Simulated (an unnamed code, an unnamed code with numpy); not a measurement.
# Calculated records

```
Carriers in Al3GaN4 (ordered alloy, x = 0.25, cubic ordering, run in its primiti
1.0
     4.40106    0.00000    0.00000
     0.00000    4.40106    0.00000
     0.00000    0.00000    4.40106
Ga Al N
1 3 4
Direct
  0.00000 0.00000 0.00000
  0.00000 0.50000 0.50000
  0.50000 0.00000 0.50000
  0.50000 0.50000 0.00000
  0.25555 0.25555 0.25555
  0.25555 0.74445 0.74445
  0.74445 0.25555 0.74445
  0.74445 0.74445 0.25555
# method: DFT r2SCAN, scalar-relativistic, plane waves, PAW; PAW set soft_1
# program: the unnamed code and the unnamed code with numpy post-processing
# settings of one run: cutoff 500 eV, 4×4×4 k-mesh, fixed occupations, PAW set soft 1
# cost: 8 runs, 3.1 min in all on 4 threads of AMD EPYC (Zen 3), shared host (the runs of this entry)
# notes: The structure was built from a prototype and need not be the compound’s stable phase. Semilocal functionals usually give gaps that are too small, and light masses that are too light along with them. Spin–orbit coupling is left out, which can shift and split bands of the heavier elements.
# gap: 3.999 eV, indirect
# valence-band maximum: k = (0, 0.1, 0.1)
# conduction-band minimum: Γ
# hole masses (mₑ): 0.421, 1.42, 16.9
# hole valleys: 12
# Seebeck coefficient at 300 K, n-type 1e19 cm⁻³ (x, y, z): -295, -295, -295 µV/K
# Seebeck coefficient at 300 K, p-type 1e19 cm⁻³ (x, y, z): 521, 521, 521 µV/K
```

[Launcher and loader lines and one remark on files are left out of these logs.]

[Logs are printed without paths, hosts, clocks, repeated set-up lines and the standing remarks that a program may print on its own settings, such as how far it seeks lower states.]

[Hosts, paths, dates, database ids (printed as entryN), source tags and the programs' standing remarks are cut or masked in the printed files.]
